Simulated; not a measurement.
# Thickness series of a NbC/AlN/NbC junction

Aim: the conductance of NbC/AlN/NbC junctions as the barrier thickens. Both electrodes are NbC rock salt(111); the barrier is AlN wurtzite(0001) (whole bilayers). In the first transport cell, after relaxation, the nearest pair of electrode and barrier is C–N at 3.19 Å, at a slant, too long for a bond, at the lower face and C–Al at 2.06 Å, along the normal, at the upper one. A gap without bonds adds to the barrier. All share a net of side 3.182 Å, which strains the lower electrode by +0.0 % and the barrier by +1.7 %, against typed lattice constants near PBE's. The first steps treat the bulk electrodes alone.

Calculated with an electronic-structure code; PBE DFT, plane waves, PAW files, in the first sound run; inputs show where later runs differ.

## 1. Starting point

It takes space group Fm-3m (No. 225, cubic). Conventional cell: a = 4.500 Å, b = 4.500 Å, c = 4.500 Å, α = 90.00°, β = 90.00°, γ = 90.00°. Nearest to Nb lie 6 C at 2.25 Å. Nearest to C lie 6 Nb at 2.25 Å. Farther neighbours are not listed.

Structure file:

```cif
data_structure
_symmetry_space_group_name_H-M 'Fm-3m'
_symmetry_Int_Tables_number 225
_cell_length_a 4.5000
_cell_length_b 4.5000
_cell_length_c 4.5000
_cell_angle_alpha 90.000
_cell_angle_beta 90.000
_cell_angle_gamma 90.000
_cell_volume 91.13
loop_
_atom_site_label
_atom_site_type_symbol
_atom_site_symmetry_multiplicity
_atom_site_Wyckoff_symbol
_atom_site_fract_x
_atom_site_fract_y
_atom_site_fract_z
_atom_site_occupancy
Nb1 Nb 4 a 0.00000 0.00000 0.00000 1
C1 C 4 b 0.00000 0.00000 0.50000 1
```

## 2. The strained electrode

The electrode is held to the junction's net and relaxed along the normal; its spacing is used for the ideal lead layers.

input.yaml

```yaml
crystal:
  lattice:
    - [3.182, 0.0, 0.0]
    - [-1.591, 2.7556928348, 0.0]
    - [0.0, 0.0, 7.7941952248]
  atoms:
    - { symbol: Nb, position: [0.0, 0.0, 0.0] }
    - { symbol: C, position: [0.3333333333, 0.6666666667, 0.1666666667] }
    - { symbol: Nb, position: [0.6666666667, 0.3333333333, 0.3333333333] }
    - { symbol: C, position: [0.0, 0.0, 0.5] }
    - { symbol: Nb, position: [0.3333333333, 0.6666666667, 0.6666666667] }
    - { symbol: C, position: [0.6666666667, 0.3333333333, 0.8333333333] }
kpoints:
  mp_grid: { grid: [12, 12, 4] }
scf:
  occupations: { method: fermi_dirac, width: 0.1 }
  max_iter: 150
hamiltonian:
  xc: pbe
relax:
  f_tol: 0.01
  max_steps: 40
  cell: { fix: [a, b, angles] }
```

On the command line:

```
$ dft run input.yaml --threads 4 --pin off --max-ram 10240MiB --backend cpu --events-out ev --progress --plain --runs-dir out
```

Numbers of over 12 decimals in the logs are rounded to 6 here.

Log:

```text
Engine: dft, aarch64-unknown-linux-gnu
Pseudopotentials: kind: paw
Pseudopotential: Nb, paw, valence charge 13, recommended cutoff 420 eV (normal), Nb.paw
Pseudopotential: C, paw, valence charge 4, recommended cutoff 420 eV (normal), C.paw
Functional definition: PBE
  parameter kappa = 0.804
  parameter beta = 0.066725
  exchange = pbe_x(kappa = kappa, mu = beta*pi^2/3)
  correlation = pbe_c(beta = beta)
Crystal: 6 atoms, lattice volume = 68.344 Å³
Basis set: ecut = 420 eV, 1359 PW (Γ), exchange–correlation on 48×48×108 points (8 copies of the dense FFT grid, shifted against one another)
Bands: 32, of which v1, the nominal top of the filled ones, is band 26 counted from 1 (25 counted from 0)
Symmetry: 36 space group operations
k-points: 69 of 576
Non-local potential: Nb, projectors of the file, l = 0: 3, l = 1: 2, l = 2: 2, l = 3: 1
Non-local potential: C, projectors of the file, l = 0: 2, l = 1: 2, l = 2: 1
PAW form: soft (Blöchl's): semilocal exchange-correlation on the pseudo side does not see the compensation charge
PAW one-centre angular grid: Nb, 590 points (default); XC on 64 Gauss nodes
PAW one-centre angular grid: C, 110 points (default); XC on 64 Gauss nodes
Initial density: superposition of atomic densities (neutral atoms: chi_scale 0, normalization atom), corrected by the library's trained network
Initial wavefunctions: pseudopotential atomic-orbital guess
Functional: x = pbe(κ = 0.804, μ = 0.219515), c = pbe(β = 0.066725)
SCF iter   1: F=—  HF=-14412.981842 eV  |F-HF|=—  |Δ(HF+E_count)|=         —  Δρ=4.45e-3  dr2=1.72e-2  ethr=1.77e-3  ⟨swp⟩=5.0  Hψ=8907  notcnv=0
preconditioner: auto → Kerker (q_TF=auto, 2.598 Å⁻¹)  [metal: Δε(μ)=0.003 eV  Ē_g=7.433 eV  σ=0.100 eV  W_gap=0.01  n_scr=24 (ndim 8)  ℏωp=23.3 eV  f_vac=0.000  D(μ)=2.22/eV (n_scr^D=24)]
SCF iter   2: F=—  HF=-14412.977252 eV  |F-HF|=—  |Δ(HF+E_count)|=   4.59e-3  Δρ=1.10e-3  dr2=5.20e-4  ethr=3.38e-5  ⟨swp⟩=2.1  Hψ=3340  notcnv=0
SCF iter   3: F=—  HF=-14412.977301 eV  |F-HF|=—  |Δ(HF+E_count)|=   4.92e-5  Δρ=5.28e-4  dr2=8.24e-5  ethr=1.02e-6  ⟨swp⟩=2.0  Hψ=2805  notcnv=0
SCF iter   4: F=—  HF=-14412.977390 eV  |F-HF|=—  |Δ(HF+E_count)|=   8.92e-5  Δρ=7.30e-5  dr2=2.35e-6  ethr=1.61e-7  ⟨swp⟩=2.9  Hψ=3810  notcnv=0
iter 5 did not close the SCF: its close was put off for the readings that it lacked (scf_convergence_deferred on its scf_iter line)
SCF iter   5: F=-14412.977391 eV  HF=-14412.977391 eV  |F-HF|=2.37e-9  |Δ(HF+E_count)|=   1.25e-6  Δρ=1.39e-5  dr2=6.54e-8  ethr=4.62e-9  ⟨swp⟩=2.2  Hψ=3046  notcnv=0
SCF iter   6: F=-14412.977391 eV  HF=-14412.977391 eV  |F-HF|=2.28e-9  |Δ(HF+E_count)|=   9.16e-9  Δρ=2.52e-6  dr2=4.92e-9  ethr=1.28e-10  ⟨swp⟩=1.4  Hψ=7033  notcnv=0
SCF 1 converged in 6 iterations: F = -14412.977391 eV  dr2 = 4.92e-9
  greatest PAW one-centre occupation: 0.998 electrons in one spin orbital (limit 2), on the Nb atom at site 4 (counted from 0), in its partial waves of l = 0
relax step   1: F+E_penalty+E_count = -14412.97739130 eV  Δ(F+E_penalty+E_count) = +0.000e0 eV  max|allowed force component| = 2.900e-26 eV/Å  Δτ_max = 0.0000 Å  P = -2.851 GPa  Ω = 68.344 Å³  fix = [a, b, alpha, beta, gamma]  reactions: a -2.788, b -2.788 GPa  (6 SCF iters, dr2 threshold 1.00e-7 eV, accepted)
Crystal: 6 atoms, lattice volume = 67.543 Å³
Basis set: ecut = 420 eV, 1345 PW (Γ), exchange–correlation on 48×48×108 points (8 copies of the dense FFT grid, shifted against one another)
Initial density: handed on by an earlier stage of this run
Initial wavefunctions: those handed on with the density
iter 1 solved again at ethr=1.36e-5 eV; its pass at ethr=3.10e-3 eV (dr2=6.96e-3 eV) is discarded
SCF iter   1: F=—  HF=-14412.979623 eV  |F-HF|=—  |Δ(HF+E_count)|=         —  Δρ=2.96e-3  dr2=7.33e-3  ethr=1.36e-5  ⟨swp⟩=1.4  Hψ=11108  notcnv=0
preconditioner: auto → Kerker (q_TF=auto, 2.603 Å⁻¹)  [metal: Δε(μ)=0.043 eV  Ē_g=7.489 eV  σ=0.100 eV  W_gap=0.11  n_scr=24 (ndim 8)  ℏωp=23.5 eV  f_vac=0.000  D(μ)=2.16/eV (n_scr^D=10)]
SCF iter   2: F=—  HF=-14412.978055 eV  |F-HF|=—  |Δ(HF+E_count)|=   1.57e-3  Δρ=7.34e-4  dr2=2.55e-4  ethr=1.36e-5  ⟨swp⟩=2.0  Hψ=3097  notcnv=0
SCF iter   3: F=—  HF=-14412.978045 eV  |F-HF|=—  |Δ(HF+E_count)|=   9.74e-6  Δρ=3.48e-4  dr2=4.74e-5  ethr=4.99e-7  ⟨swp⟩=2.2  Hψ=2872  notcnv=0
SCF iter   4: F=—  HF=-14412.978042 eV  |F-HF|=—  |Δ(HF+E_count)|=   3.64e-6  Δρ=4.33e-5  dr2=8.48e-7  ethr=9.29e-8  ⟨swp⟩=2.7  Hψ=4012  notcnv=0
SCF iter   5: F=-14412.978042 eV  HF=-14412.978042 eV  |F-HF|=4.00e-9  |Δ(HF+E_count)|=   1.72e-7  Δρ=5.06e-6  dr2=1.18e-8  ethr=1.18e-9  ⟨swp⟩=4.0  Hψ=6548  notcnv=0
SCF 2 converged in 5 iterations: F = -14412.978042 eV  dr2 = 1.18e-8
relax step   2: F+E_penalty+E_count = -14412.97804177 eV  Δ(F+E_penalty+E_count) = -6.505e-4 eV  max|allowed force component| = 3.510e-26 eV/Å  Δτ_max = 0.0000 Å  P = +0.649 GPa  Ω = 67.543 Å³  energy of the carried Pulay correction = +1.154e-3 eV  fix = [a, b, alpha, beta, gamma]  (5 SCF iters, dr2 threshold 6.00e-7 eV, rejected (line search))
Crystal: 6 atoms, lattice volume = 67.960 Å³
iter 1 solved again at ethr=4.54e-6 eV; its pass at ethr=3.10e-3 eV (dr2=2.32e-3 eV) is discarded
SCF iter   1: F=—  HF=-14412.981989 eV  |F-HF|=—  |Δ(HF+E_count)|=         —  Δρ=1.54e-3  dr2=2.02e-3  ethr=4.54e-6  ⟨swp⟩=2.1  Hψ=10992  notcnv=0
preconditioner: auto → Kerker (q_TF=auto, 2.601 Å⁻¹)  [metal: Δε(μ)=0.029 eV  Ē_g=7.438 eV  σ=0.100 eV  W_gap=0.07  n_scr=24 (ndim 8)  ℏωp=23.4 eV  f_vac=0.000  D(μ)=2.21/eV (n_scr^D=22)]
SCF iter   2: F=—  HF=-14412.981555 eV  |F-HF|=—  |Δ(HF+E_count)|=   4.33e-4  Δρ=3.85e-4  dr2=7.05e-5  ethr=3.96e-6  ⟨swp⟩=2.0  Hψ=3101  notcnv=0
SCF iter   3: F=—  HF=-14412.981574 eV  |F-HF|=—  |Δ(HF+E_count)|=   1.83e-5  Δρ=1.81e-4  dr2=1.30e-5  ethr=1.38e-7  ⟨swp⟩=2.2  Hψ=2898  notcnv=0
SCF iter   4: F=—  HF=-14412.981575 eV  |F-HF|=—  |Δ(HF+E_count)|=   1.06e-6  Δρ=2.31e-5  dr2=2.35e-7  ethr=2.54e-8  ⟨swp⟩=3.0  Hψ=4166  notcnv=0
SCF iter   5: F=—  HF=-14412.981574 eV  |F-HF|=—  |Δ(HF+E_count)|=   2.61e-7  Δρ=3.00e-6  dr2=3.52e-9  ethr=4.62e-10  ⟨swp⟩=2.4  Hψ=3564  notcnv=0
SCF iter   6: F=—  HF=-14412.981574 eV  |F-HF|=—  |Δ(HF+E_count)|=  9.73e-10  Δρ=7.51e-7  dr2=3.68e-10  ethr=6.91e-12  ⟨swp⟩=2.0  Hψ=3989  notcnv=0
SCF iter   7: F=-14412.981574 eV  HF=-14412.981574 eV  |F-HF|=3.64e-12  |Δ(HF+E_count)|=  9.09e-12  Δρ=1.39e-7  dr2=8.84e-12  ethr=1.00e-12  ⟨swp⟩=4.1  Hψ=7032  notcnv=0
SCF 3 converged in 7 iterations: F = -14412.981574 eV  dr2 = 8.84e-12
relax step   3: F+E_penalty+E_count = -14412.98157442 eV  Δ(F+E_penalty+E_count) = -4.183e-3 eV  max|allowed force component| = 2.804e-26 eV/Å  Δτ_max = 0.0000 Å  P = -1.200 GPa  Ω = 67.960 Å³  energy of the carried Pulay correction = +5.518e-4 eV  fix = [a, b, alpha, beta, gamma]  reactions: a -1.781, b -1.781 GPa  (7 SCF iters, accepted)
[...]
relax step   4: F+E_penalty+E_count = -14412.98105711 eV  Δ(F+E_penalty+E_count) = +5.173e-4 eV  max|allowed force component| = 6.786e-26 eV/Å  Δτ_max = 0.0000 Å  P = -1.209 GPa  Ω = 67.960 Å³  fix = [a, b, alpha, beta, gamma]  reactions: a -1.785, b -1.785 GPa  stress off target by 5.61e-2 GPa on what of the cell is left free  SCF on the basis re-selected at this cell (its energy is not comparable with the rows above)  (4 SCF iters)
[...]
relax step   5: F+E_penalty+E_count = -14412.98106904 eV  Δ(F+E_penalty+E_count) = -1.193e-5 eV  max|allowed force component| = 4.246e-26 eV/Å  Δτ_max = 0.0000 Å  P = -1.177 GPa  Ω = 67.953 Å³  energy of the carried Pulay correction = +1.066e-5 eV  fix = [a, b, alpha, beta, gamma]  reactions: a -1.766, b -1.766 GPa  (3 SCF iters, dr2 threshold 7.87e-9 eV, accepted)
iter 1 solved again at ethr=3.35e-8 eV; its pass at ethr=3.10e-3 eV (dr2=1.71e-5 eV) is discarded
SCF iter   1: F=—  HF=-14412.981038 eV  |F-HF|=—  |Δ(HF+E_count)|=         —  Δρ=3.25e-6  dr2=4.16e-9  ethr=3.35e-8  ⟨swp⟩=3.0  Hψ=15094  notcnv=0
preconditioner: auto → Kerker (q_TF=auto, 2.601 Å⁻¹)  [metal: Δε(μ)=0.009 eV  Ē_g=7.440 eV  σ=0.100 eV  W_gap=0.02  n_scr=24 (ndim 8)  ℏωp=23.4 eV  f_vac=0.000  D(μ)=2.21/eV (n_scr^D=22)]
SCF iter   2: F=—  HF=-14412.981065 eV  |F-HF|=—  |Δ(HF+E_count)|=   2.66e-5  Δρ=1.89e-6  dr2=1.42e-9  ethr=8.16e-12  ⟨swp⟩=2.5  Hψ=4177  notcnv=0
SCF iter   3: F=-14412.981065 eV  HF=-14412.981065 eV  |F-HF|=7.28e-12  |Δ(HF+E_count)|=  1.16e-10  Δρ=3.33e-7  dr2=3.40e-11  ethr=1.00e-12  ⟨swp⟩=2.8  Hψ=8779  notcnv=0
SCF 6 converged in 3 iterations: F = -14412.981065 eV  dr2 = 3.40e-11
relax step   6: F+E_penalty+E_count = -14412.98106480 eV  Δ(F+E_penalty+E_count) = +4.239e-6 eV  max|allowed force component| = 5.627e-26 eV/Å  Δτ_max = 0.0000 Å  P = -1.177 GPa  Ω = 67.953 Å³  fix = [a, b, alpha, beta, gamma]  reactions: a -1.766, b -1.766 GPa  stress off target by 3.91e-4 GPa on what of the cell is left free  SCF on the basis re-selected at this cell (its energy is not comparable with the rows above)  (3 SCF iters)
basis re-selected at this cell: Δ(F+E_penalty+E_count) = +4.239e-6 eV, ΔP = +0.000 GPa vs the last step (what re-selecting the basis moved, of the pressure what is left beyond the Pulay correction that the steps carried, after the strain that the cell walked since its last selection, with what the two solves' SCF thresholds leave and, on support functions, any second-order correction that the steps lacked; it is no m [...]
SCF converged after 3 iterations
Free energy (F): -14412.981065 eV
Harris-Foulkes:  -14412.981065 eV  (|F-HF|=7.28e-12)
Internal energy: -14412.907607 eV  (E = F + TS)
E sigma→0 (E₀):  -14412.944336 eV
Entropy (-TS):   -0.073458 eV (-12.243 meV/atom)
Fermi energy:    18.505023 eV
--- Per-component energies (eV) ---
  E_band       = -113.379791
  E_kinetic    = 1450.597084
  E_local      = -2129.176156  (includes V_loc(G=0)·N_el)
  E_nonlocal   = 431.219411
  E_hartree    = 646.963312
  E_xc         = -674.642015
  E_vxc        = -822.814527  (∫ρ·V_xc dr)
  E_paw        = -9513.790951  (= ΣΔE_a)
  E_vpaw       = -337.132173  (= ΣTr[D̂ρ^β])
  E_aug_tail   = 0.000052  (compensation charges beyond the density's cutoff)
  E_ewald      = -4624.078343
  E_smearing   = -0.073458  (= −TS)
  E_closure    = 0.000000  (closes the sum)
  Σ components = -14412.981065   (vs F -14412.981065, Δ=0.00e0)
--- Forces (eV/Å), atoms counted from 1 ---
  atom   1  Nb     0.00000000     0.00000000     0.00000000
  atom   2  C     -0.00000000     0.00000000     0.00000000
  atom   3  Nb    -0.00000000    -0.00000000    -0.00000000
  atom   4  C     -0.00000000    -0.00000000     0.00000000
  atom   5  Nb     0.00000000    -0.00000000     0.00000000
  atom   6  C      0.00000000     0.00000000    -0.00000000
  max |Σ_I F_I| component: 7.60e-26 eV/Å
--- Stress (GPa, compression-positive) ---
       -1.765553      -0.000000       0.000000
        0.000000      -1.765553      -0.000000
        0.000000      -0.000000       0.000391
  P = ⅓ Tr σ = -1.1769 GPa (-11.769 kbar)
--- Relaxed structure (4 steps of the walk, 3 accepted, 2 SCFs on fresh bases) ---
  F+E_penalty+E_count = -14412.98106480 eV   max|allowed force component| = 5.627e-26 eV/Å   (the final SCF, on the basis selected at the relaxed cell)
  cell:  # Å, volume = 67.9525 Å³
    - [3.182000, 0, 0]
    - [-1.591000, 2.755693, 0]
    - [0, 0, 7.749515]
  atoms:
    - { symbol: Nb, position: [0, 0, 0] }
    - { symbol: C, position: [0.333333, 0.666667, 0.166667] }
    - { symbol: Nb, position: [0.666667, 0.333333, 0.333333] }
    - { symbol: C, position: [0, 0, 0.5] }
    - { symbol: Nb, position: [0.333333, 0.666667, 0.666667] }
    - { symbol: C, position: [0.666667, 0.333333, 0.833333] }
```

Wall time 11 s (4 threads of Arm Neoverse V1, shared host); peak memory 0.45 GiB.

Relaxation path:

| step | energy less that of the first step (eV) | largest force component (eV/Å) | pressure (GPa) | volume (Å³) |
| --- | --- | --- | --- | --- |
| 1 | 0.0000 | 0.0000 | -2.85 | 68.34 |
| 2 | -0.0007 | 0.0000 | 0.65 | 67.54 |
| 3 | -0.0042 | 0.0000 | -1.20 | 67.96 |
| 4* | -0.0037 | 0.0000 | -1.21 | 67.96 |
| 5 | -0.0037 | 0.0000 | -1.18 | 67.95 |
| 6* | -0.0037 | 0.0000 | -1.18 | 67.95 |

Relaxation steps marked * repeat the geometry before them on a plane-wave basis chosen anew for their cell, so energy and pressure can jump there. Relaxation step 2 was tried and not accepted.

Forces are held to the 36 operations that the run works with; a distortion that breaks them can't arise in this run.

| cell as run | before | after | change |
| --- | --- | --- | --- |
| a (Å) | 3.182 | 3.182 | -0.0 % |
| b (Å) | 3.182 | 3.182 | -0.0 % |
| c (Å) | 7.794 | 7.750 | -0.6 % |
| volume (Å³/atom) | 11.39 | 11.33 | -0.6 % |

The relaxed structure:

```xyz
6
Lattice="3.1820 0.0000 0.0000 -1.5910 2.7557 0.0000 0.0000 0.0000 7.7495" Properties=species:S:1:pos:R:3 pbc="T T T"
Nb    0.0000    0.0000    0.0000
C     0.0000    1.8371    1.2916
Nb    1.5910    0.9186    2.5832
C     0.0000    0.0000    3.8748
Nb    0.0000    1.8371    5.1663
C     1.5910    0.9186    6.4579
```

Numbers from this step:

- free energy: -14412.9811 eV
- Fermi energy: 18.51 eV
- pressure: -1.177 GPa

[end of part 1 of 6]

[Logs are printed without paths, hosts, clocks, repeated set-up lines and the standing remarks that a program may print on its own settings, such as how far it seeks lower states.]

[Hosts, paths, dates, database ids (printed as entryN), source tags and the programs' standing remarks are cut or masked in the printed files.]
